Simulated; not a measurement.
# Alpha-Al2Se3 ferroelectric layer bilayer (AA) in a perpendicular field

Aim: how the alpha-Al2Se3 ferroelectric layer bilayer (AA) screens a field along its normal, and what the field does to its bands. A positive field points along +c.

Main program and level: unnamed code; plane-wave DFT, PBE-D4, built-in PAW, in the first sound run; inputs show where later runs differ.

This is a report of a sequence of runs, with most program output left out.

## (1) The starting structure

The cell holds 10 atoms: 6 Se and 4 Al. Cell: a = 3.790 Å, b = 3.790 Å, c = 63.624 Å, α = 90.0°, β = 90.0°, γ = 120.0°. Regions: layer 1: alpha-Al2Se3 ferroelectric layer, 5 atoms (3 Se and 2 Al); layer 2: alpha-Al2Se3 ferroelectric layer, 5 atoms (3 Se and 2 Al). Vacuum lies along c.

## (2) Relaxation

The starting cell is a guess, so the in-plane lattice and the atoms are relaxed first, with the slab cut off from its images along the normal.

input.yaml

```yaml
crystal:
  lattice:
    - [3.79, 0.0, 0.0]
    - [-1.895, 3.2822362803, 0.0]
    - [0.0, 0.0, 63.6242369205]
  atoms:
    - { symbol: Se, position: [0.0, 0.0, 0.3717136919] }
    - { symbol: Al, position: [0.3333333333, 0.6666666667, 0.3916744323] }
    - { symbol: Se, position: [0.3333333333, 0.6666666667, 0.4295530791] }
    - { symbol: Al, position: [0.6666666667, 0.3333333333, 0.4559916136] }
    - { symbol: Se, position: [0.0, 0.0, 0.4756382147] }
    - { symbol: Se, position: [0.0, 0.0, 0.5243617853] }
    - { symbol: Al, position: [0.3333333333, 0.6666666667, 0.5443225257] }
    - { symbol: Se, position: [0.3333333333, 0.6666666667, 0.5822011725] }
    - { symbol: Al, position: [0.6666666667, 0.3333333333, 0.608639707] }
    - { symbol: Se, position: [0.0, 0.0, 0.6282863081] }
  periodic: [true, true, false]
kpoints:
  mp_grid: { grid: [12, 12, 1] }
hamiltonian:
  xc: pbe
  dispersion: d4
scf:
  occupations: { method: fermi_dirac, width: 0.05 }
  convergence: { dr2_threshold: 1.0e-09 }
relax:
  f_tol: 0.004
  max_steps: 90
  cell: {}
output:
  write_potential: true
  write_density: true
  volumetric_format: npy
```

The run is started by

```sh
> dft run input.yaml --threads 4 --pin off --max-ram 12288MiB --backend cpu --events-out ev --progress --plain --runs-dir out
```

Run time: 3 min. Hardware: 4 threads of Intel Xeon Platinum 8375C at 2.90GHz (Ice Lake), shared host; peak memory 1.9 GiB.

Step by step:

```
step  energy less that of the first step (eV)  largest force component (eV/Å)  volume (Å³)
   1                                   0.0000                          1.7195       791.46
   2                                  -0.5102                          0.4426       783.37
   3                                  -0.5842                          0.4923       776.58
   4                                  -0.5999                          0.4302       761.03
   5                                  -0.6161                          0.0186       768.35
   6                                  -0.6163                          0.0106       769.09
   7                                  -0.6163                          0.0044       769.16
   8                                  -0.6163                          0.0007       769.13
  9*                                  -0.6155                          0.0007       769.13
```

Relaxation steps marked * repeat the geometry before them on a plane-wave basis chosen anew for their cell, so energy and pressure can jump there.

Forces are held to the 6 operations that the run works with; a distortion that breaks them can't arise in this run.

```csv
cell as run,before,after,change
a (Å),3.790,3.736,-1.4 %
b (Å),3.790,3.736,-1.4 %
```

The atoms that moved most (Å, along periodic axes as changes of fractional coordinates times the final cell, across vacuum about the mean position):

```csv
atom,dx,dy,dz,length
Se6,0.000,0.000,0.386,0.386
Se5,0.000,0.000,-0.323,0.323
Al4,0.000,0.000,-0.308,0.308
Al7,0.000,0.000,0.256,0.256
Se3,0.000,0.000,-0.190,0.190
Se8,0.000,0.000,0.160,0.160
Al2,0.000,0.000,-0.092,0.092
Al9,0.000,0.000,0.043,0.043
```

This step gave:

```
energy at zero smearing : -34975.7367 eV
```

The lattice constant a goes from 3.790 to 3.736 Å.

## (3) Single point, field 0, start network

A sawtooth potential applies the field, turning back in the middle of the vacuum. With the dipole correction the typed value is the field outside the slab. The induced dipole is small, so the SCF threshold is tight.

The cell differs from the one that the last finished run ended in (c 63.624 → 34.317 Å).

input.yaml

```yaml
crystal:
  lattice:
    - [3.7361480103, 0.0, 0.0]
    - [-1.8680740051, 3.2355990892, 0.0]
    - [0.0, 0.0, 34.3168381904]
  atoms:
    - { symbol: Se, position: [0.0, 0.0, 0.2622619237] }
    - { symbol: Al, position: [0.3333333333, 0.6666666667, 0.29548958] }
    - { symbol: Se, position: [0.3333333333, 0.6666666667, 0.3628817223] }
    - { symbol: Al, position: [0.6666666667, 0.3333333333, 0.408453978] }
    - { symbol: Se, position: [0.0, 0.0, 0.4444552263] }
    - { symbol: Se, position: [0.0, 0.0, 0.555451148] }
    - { symbol: Al, position: [0.3333333333, 0.6666666667, 0.5886643495] }
    - { symbol: Se, position: [0.3333333333, 0.6666666667, 0.6560827678] }
    - { symbol: Al, position: [0.6666666667, 0.3333333333, 0.7016955086] }
    - { symbol: Se, position: [0.0, 0.0, 0.7377380763] }
kpoints:
  mp_grid: { grid: [12, 12, 1] }
  band_path:
    path: [[0, 0, 0], [0.5, 0, 0], [0.33333333, 0.33333333, 0], [0, 0, 0]]
    npoints: 16
hamiltonian:
  xc: pbe
  dispersion: d4
scf:
  occupations: { method: fermi_dirac, width: 0.05 }
  convergence: { dr2_threshold: 1.0e-10 }
efield:
  axis: 3
  dipole_correction: true
  ramp_position: 0.97
  ramp_width: 0.06
  amplitude: 0
output:
  dos: { projected: true, e_range: [-6, 5] }
  bader: true
  write_potential: true
  write_density: true
  volumetric_format: npy
  elf: true
```

The job ended after 48 s (4 threads; peak memory 1.5 GiB).

This step gave:

```yaml
energy_at_zero_smearing: -34975.7389 eV
dipole_along_the_normal: -0.2141 e·Å
gap_along_the_path: 0.1938 eV
smallest_direct_gap_along_the_path: 0.4872 eV
step_between_the_vacuum_levels: 3.205 eV
ionisation_energy_upper_face: 6.408 eV
electron_affinity_upper_face: 6.214 eV
ionisation_energy_lower_face: 3.202 eV
gap_the_smaller_of_path_and_mesh: 0.1938 eV
```

Running mean over a fixed 2.7 Å (it still follows the layers) of the planar mean; the ramp of the sawtooth is left out. Electron's electrostatic potential energy less the Fermi level against z:

z (Å), electron's electrostatic potential energy less the Fermi level (eV) and a bar from the least value:
```
        4       3.08 ######################
        5       3.08 ######################
        6       3.04 ######################
        7       2.26 ###################
        8      -0.91 ###########
        9      -4.63 #
       10      -5.18 
       11      -3.35 #####
       12      -2.61 #######
       13      -3.92 ###
       14      -4.80 #
       15      -3.52 ####
       16      -0.17 #############
       17       2.51 ####################
       18       0.72 ###############
       19      -3.03 ######
       20      -3.86 ###
       21      -2.03 ########
       22      -1.17 ##########
       23      -2.36 #######
       24      -3.35 #####
       25      -2.21 ########
       26       1.13 #################
       27       4.66 ##########################
       28       6.18 ##############################
       29       6.28 ##############################
       30       6.29 ##############################
       31       6.29 ##############################
```

The density of states has structure finer than the step of the table below, so its rows give means over 0.2 eV, whole bins alone (the curve runs from -6 to 2.05 eV). Peaks (eV: height): -5.83: 10.8, -4.43: 21.8, -4.37: 15.2, -3.02: 8.83, -2.06: 25.4, -1.04: 10.9, -0.68: 13.6.

The density of states by energy, zero at the Fermi level of the run, which the smearing sets inside the gap; means over each step:

energy (eV), density of states (states/eV a cell) and a bar:
```
     -5.8        6.7 ###################
     -5.6        4.6 #############
     -5.4        4.1 ###########
     -5.2        5.6 ###############
     -5.0        4.2 ############
     -4.8        4.0 ###########
     -4.6        3.6 ##########
     -4.4       10.9 ##############################
     -4.2        6.5 ##################
     -4.0        6.7 ##################
     -3.8        7.7 #####################
     -3.6        6.3 #################
     -3.4        5.4 ###############
     -3.2        5.1 ##############
     -3.0        6.4 ##################
     -2.8        6.7 ###################
     -2.6        5.7 ################
     -2.4        5.9 ################
     -2.2        6.0 ################
     -2.0        9.3 ##########################
     -1.8        3.9 ###########
     -1.6        3.2 #########
     -1.4        2.5 #######
     -1.2        2.8 ########
     -1.0        5.3 ###############
     -0.8        2.7 ########
     -0.6        6.0 #################
     -0.4        1.7 #####
     -0.2        1.4 ####
      0.0        0.0 
      0.2        0.7 ##
      0.4        1.1 ###
      0.6        2.8 ########
      0.8        2.5 #######
      1.0        2.4 ######
      1.2        3.1 #########
      1.4        3.1 #########
      1.6        4.1 ###########
      1.8        3.7 ##########
```

Projected DOS per atom over height of the atomic layer and energy from the Fermi level. Layers: Se Al Se Al Se Se Al Se Al Se from below.

Values in states/eV, 22 rows by 10 columns, each cell a mean:
```
0.27 0.75 0.27 0.45 0.20 0.30 0.69 0.04 0.28 0.12
0.48 1.24 0.46 0.46 0.24 0.07 0.17 0.01 0.06 0.03
0.50 1.17 0.24 0.41 0.18 0.00 0.01 0.00 0.00 0.00
0.47 1.03 0.11 0.44 0.18 0.00 0.00 0.00 0.00 0.00
0.27 0.62 0.03 0.26 0.11 0.00 0.00 0.00 0.00 0.00
0.05 0.12 0.00 0.05 0.02 0.00 0.00 0.02 0.01 0.06
0.00 0.00 0.00 0.00 0.00 0.02 0.01 0.48 0.09 0.81
0.00 0.00 0.00 0.00 0.00 0.12 0.10 1.74 0.12 2.59
0.00 0.00 0.00 0.00 0.01 0.14 0.13 0.95 0.21 2.26
0.00 0.00 0.06 0.01 0.12 0.17 0.06 0.79 0.23 1.10
0.03 0.03 0.62 0.10 1.07 0.26 0.06 0.82 0.26 0.78
0.11 0.11 1.56 0.14 2.49 0.76 0.13 1.03 0.43 0.87
0.12 0.08 0.89 0.18 1.55 0.91 0.16 0.80 0.35 0.59
0.16 0.07 0.89 0.23 1.37 1.59 0.27 0.85 0.44 0.65
0.19 0.06 0.86 0.28 0.91 1.59 0.39 0.33 0.23 0.35
0.61 0.09 1.01 0.40 0.81 1.45 0.46 0.63 0.40 0.58
1.41 0.19 1.07 0.44 0.73 1.36 0.42 0.61 0.28 0.38
1.68 0.28 0.62 0.39 0.58 1.21 0.62 1.55 0.62 0.49
1.54 0.39 0.24 0.20 0.34 0.46 0.19 0.17 0.12 0.12
1.45 0.49 0.68 0.43 0.66 0.25 0.13 0.25 0.21 0.20
1.20 0.38 0.58 0.25 0.33 0.15 0.14 0.61 0.62 0.51
1.14 0.61 1.54 0.62 0.50 0.28 0.28 0.49 0.28 0.26
```
Columns: height of the atomic layer (Å) from 9 to 25.3 (not evenly spaced); rows upwards: energy from the Fermi level (eV) from -5.96 to 2.05.

Electronic bands along the path, in eV, zero at the Fermi level of the run, which the smearing sets inside the gap:

| point | band 51 | band 52 | band 53 | band 54 | band 55 | band 56 | band 57 | band 58 |
| --- | --- | --- | --- | --- | --- | --- | --- | --- |
| Γ | -0.62 | -0.62 | -0.17 | -0.17 | 0.32 | 1.51 | 1.90 | 2.46 |
| halfway | -1.73 | -1.56 | -1.01 | -0.28 | 0.86 | 1.58 | 2.13 | 2.33 |
| M | -2.13 | -2.05 | -1.03 | -0.59 | 0.07 | 0.59 | 1.09 | 1.52 |
| halfway | -2.64 | -2.05 | -1.58 | -0.67 | 0.63 | 1.36 | 2.04 | 2.18 |
| K | -2.89 | -2.14 | -1.95 | -0.57 | 0.54 | 1.65 | 1.98 | 3.07 |
| halfway | -2.17 | -1.39 | -1.05 | -0.78 | 1.55 | 1.90 | 2.62 | 2.66 |
| Γ | -0.62 | -0.62 | -0.17 | -0.17 | 0.32 | 1.51 | 1.90 | 2.46 |

ELF in the ca plane at fractional y = 0.667, with atoms of Al and Se within 0.2 Å of it. It is the smooth field of the valence electrons, not physical close to the nuclei.

Ten even steps from '0' (0.00) to '9' (0.86), each cell a mean:
```
00000000000000013577787741112343336899887400
00000000000000024678877641000111236999987400
00000000000000013577788742123455335898876300
00000000000000001245678753457888733566654200
00000000000000000012466424788889852122221000
00000000000000000001232003998547851000000000
00000000000000000000120112998315861000000000
00000000000000000001242103998657851000000000
00000000000000000123567534788899842233321000
00000000000000001356778753356788633577664200
```
Columns run along c (16.0 Å, from fractional 0.05 to 0.51 of the cell), rows up along a (3.7 Å). Atoms in or near the plane, at fractional coordinates: Al at (0.30, 0.33), Se at (0.36, 0.33).

Valence density in the ca plane at fractional y = 0.667, with atoms of Al and Se within 0.2 Å of it. It is the smooth field of the valence electrons, not physical close to the nuclei.

Ten steps, logarithmic in the rise over the least value, from '0' (0 e/Å³) to '9' (32 e/Å³), each cell a mean:
```
00000000000000000001111100000000001111110000
00000000000000000001111100000000001112110000
00000000000000000001111100000000001111110000
00000000000000000000111100001111100011000000
00000000000000000000011000112343210000000000
00000000000000000000000000123786210000000000
00000000000000000000000000124897310000000000
00000000000000000000000000123675210000000000
00000000000000000000011100112232110000000000
00000000000000000000111100001111100111100000
```
Columns run along c (16.0 Å, from fractional 0.05 to 0.51 of the cell), rows up along a (3.7 Å). Atoms in or near the plane, at fractional coordinates: Al at (0.30, 0.33), Se at (0.36, 0.33).

Electrostatic potential energy in the ca plane at fractional y = 0.667, with atoms of Al and Se within 0.2 Å of it. With pseudopotentials it is smooth inside the atoms' cores, unlike the true potential.

Ten even steps from '0' (-16 eV) to '9' (7 eV), each cell a mean:
```
99999999999999999987656778899988766666679999
99999999999999999987556788999998765565578999
99999999999999999987666778899888766666789999
99999999999999999998766446787656777778889999
99999999999999999998752001563000478889999999
99999999999999999998730120340131168899999999
99999999999999999998720440220352058999999999
99999999999999999998740110340120168899999999
99999999999999999998763002674001578888999999
99999999999999999988766556788767777777889999
```
Columns run along c (16.0 Å, from fractional 0.05 to 0.51 of the cell; values clipped at the 3rd and 97th percentile), rows up along a (3.7 Å). Atoms in or near the plane, at fractional coordinates: Al at (0.30, 0.33), Se at (0.36, 0.33).

The gap is 0.19 eV, with the valence edge 6.41 eV and the conduction edge 6.21 eV under the upper vacuum level.

## (4) Atoms held, field 0.03 V/Å

input.yaml: that of step 3 with these lines changed.

```diff
@@ -32,6 +32,4 @@
   ramp_width: 0.06
-  amplitude: 0
+  amplitude: 0.03
 output:
-  dos: { projected: true, e_range: [-6, 5] }
-  bader: true
   write_potential: true
@@ -39,2 +37 @@
   volumetric_format: npy
-  elf: true
```

Elapsed: 28 s, on 4 threads; peak memory 1.4 GiB; 1.8 min of CPU time.

The dipole is -0.178 e·Å, 0.0360 e·Å from its value without field, and the gap 0.179 eV.

## (5) Single point, field -0.03 V/Å

input.yaml: that of step 4 with these lines changed.

```diff
@@ -32,3 +32,3 @@
   ramp_width: 0.06
-  amplitude: 0.03
+  amplitude: -0.03
 output:
```

The job ended after 29 s (4 threads; peak memory 1.4 GiB).

The dipole is -0.250 e·Å, -0.0359 e·Å from its value without field, and the gap 0.210 eV.

## (6) Single point, field 0.15 V/Å

input.yaml: that of step 5 with these lines changed.

```diff
@@ -30,5 +30,5 @@
   dipole_correction: true
-  ramp_position: 0.97
-  ramp_width: 0.06
-  amplitude: -0.03
+  ramp_position: 0.9679
+  ramp_width: 0.0641
+  amplitude: 0.15
 output:
```

Elapsed: 30 s, on 4 threads; peak memory 1.3 GiB.

The dipole is -0.0332 e·Å, 0.181 e·Å from its value without field, and the gap 0.131 eV.

## (7) Single point, field 0.25 V/Å

input.yaml: that of step 6 with these lines changed.

```diff
@@ -32,3 +32,3 @@
   ramp_width: 0.0641
-  amplitude: 0.15
+  amplitude: 0.25
 output:
```

Elapsed: 29 s, on 4 threads; peak memory 1.4 GiB.

The dipole is 0.0882 e·Å, 0.302 e·Å from its value without field, and the gap 0.099 eV.

## (8) Atoms held, field -0.25 V/Å

input.yaml: that of step 7 with these lines changed.

```diff
@@ -32,4 +32,6 @@
   ramp_width: 0.0641
-  amplitude: 0.25
+  amplitude: -0.25
 output:
+  dos: { projected: true, e_range: [-6, 5] }
+  bader: true
   write_potential: true
@@ -37 +39,2 @@
   volumetric_format: npy
+  elf: true
```

It took 47 s on 4 threads; peak memory 1.5 GiB.

The dipole is -0.507 e·Å, -0.293 e·Å from its value without field, and the gap 0.426 eV.

## (9) Response, atoms held

This step: plane-wave DFT, PBE-D4, built-in PAW; response to a field along the normal, atoms held.

The dipoles give the slope, and the difference of two potentials shows where the field is screened.

Numbers from this step:

* equivalent conductor thickness p/(ε₀AE): 17.96 Å
* distance between the outer atoms: 16.32 Å

The dipole of the cell by applied field:

```
applied field (V/Å)  dipole of the cell (e·Å)
             -0.250                    -0.507
             -0.030                    -0.250
              0.000                    -0.214
              0.030                    -0.178
              0.150                   -0.0332
              0.250                    0.0882
```

Local field over the applied field, running mean. From the potentials at -0.03 and 0.03 V/Å; running mean over 2.5 Å. The local field over applied field by z:

z (Å), local field over applied field and a bar:
```
      4.5      0.999 ##############################
      5.0      0.996 ##############################
      5.5      0.987 ##############################
      6.0      0.965 #############################
      6.5      0.909 ###########################
      7.0      0.801 ########################
      7.5      0.647 ###################
      8.0      0.476 ##############
      8.5      0.304 #########
      9.0      0.165 #####
      9.5      0.093 ###
     10.0      0.062 ##
     10.5      0.043 #
     11.0      0.039 #
     11.5      0.032 #
     12.0      0.017 
     12.5      0.012 
     13.0      0.015 
     13.5      0.016 
     14.0      0.018 
     14.5      0.019 
     15.0      0.021 
     15.5      0.037 #
     16.0      0.063 ##
     16.5      0.087 ##
     17.0      0.100 ###
     17.5      0.097 ###
     18.0      0.079 ##
     18.5      0.053 #
     19.0      0.031 #
     19.5      0.021 
     20.0      0.019 
     20.5      0.015 
     21.0      0.010 
     21.5      0.006 
     22.0      0.005 
     22.5      0.015 
     23.0      0.024 #
     23.5      0.020 
     24.0      0.023 #
     24.5      0.045 #
     25.0      0.094 ###
     25.5      0.204 ######
     26.0      0.372 ###########
     26.5      0.555 #################
     27.0      0.721 ######################
     27.5      0.855 ##########################
     28.0      0.939 ############################
     28.5      0.977 #############################
     29.0      0.992 ##############################
     29.5      0.998 ##############################
     30.0      0.999 ##############################
```

Electrons, planar mean, per unit field. Table of induced electron density by z:

| z (Å) | induced electron density (e/Å³ per V/Å) |
| --- | --- |
| 4.5 | 5.6e-6 |
| 5.0 | 1.8e-5 |
| 5.5 | 5.6e-5 |
| 6.0 | 1.6e-4 |
| 6.5 | 4.6e-4 |
| 7.0 | 0.00116 |
| 7.5 | 0.00249 |
| 8.0 | 0.00338 |
| 8.5 | 0.00168 |
| 9.0 | 0.00102 |
| 9.5 | 7.1e-4 |
| 10.0 | -9.2e-4 |
| 10.5 | -2.7e-4 |
| 11.0 | 7.7e-4 |
| 11.5 | 3.9e-4 |
| 12.0 | -5.4e-5 |
| 12.5 | -1.8e-5 |
| 13.0 | -3.7e-4 |
| 13.5 | -1.2e-4 |
| 14.0 | 3.8e-4 |
| 14.5 | 9.8e-5 |
| 15.0 | -1.4e-4 |
| 15.5 | -1.5e-4 |
| 16.0 | -5.7e-4 |
| 16.5 | -5.5e-4 |
| 17.0 | -1.3e-4 |
| 17.5 | 3.0e-4 |
| 18.0 | 6.3e-4 |
| 18.5 | 4.0e-4 |
| 19.0 | 1.4e-4 |
| 19.5 | 3.5e-5 |
| 20.0 | -2.9e-4 |
| 20.5 | -8.4e-5 |
| 21.0 | 3.7e-4 |
| 21.5 | 2.5e-4 |
| 22.0 | -4.8e-5 |
| 22.5 | -2.4e-4 |
| 23.0 | -5.8e-4 |
| 23.5 | -2.0e-4 |
| 24.0 | 9.9e-4 |
| 24.5 | 4.0e-4 |
| 25.0 | -0.00132 |
| 25.5 | -0.00160 |
| 26.0 | -0.00244 |
| 26.5 | -0.00313 |
| 27.0 | -0.00186 |
| 27.5 | -8.0e-4 |
| 28.0 | -3.0e-4 |
| 28.5 | -1.0e-4 |
| 29.0 | -3.3e-5 |
| 29.5 | -9.8e-6 |
| 30.0 | -2.8e-6 |

The smaller of the gaps on the path and on the k-mesh, counted as 0 under 0.03 eV. The gap by applied field:

| applied field (V/Å) | gap (eV) |
| --- | --- |
| -0.250 | 0.426 |
| -0.030 | 0.21 |
| 0.000 | 0.194 |
| 0.030 | 0.179 |
| 0.150 | 0.131 |
| 0.250 | 0.0987 |

By hand: between -0.03 and 0.03 V/Å the dipole changes by 0.07197 e·Å, a slope of 1.200 e·Å²/V. A perfect conductor of thickness t has p = ε₀AEt, so t = 180.95 × 1.200 / 12.089 = 17.96 Å (e/ε₀ = 180.95 V·Å, A in Å²).

The induced dipole is that of a conductor 17.96 Å thick.

(Continued in part 2 of 2.)

[Logs are printed without paths, hosts, clocks, repeated set-up lines and the standing remarks that a program may print on its own settings, such as how far it seeks lower states.]

[Hosts, paths, dates, database ids (printed as entryN), source tags and the programs' standing remarks are cut or masked in the printed files.]

[Maps of the electrostatic potential energy from the program leave out the sawtooth potential of an applied field or a dipole correction, so their vacuum need not be flat; planar profiles and work functions include it.]

[The density of states shown here was stored with 400 of the rows of the run's finer table, so its peaks can read low, often by over a quarter, or be missed, and its means over a window can be off by a tenth or more.]
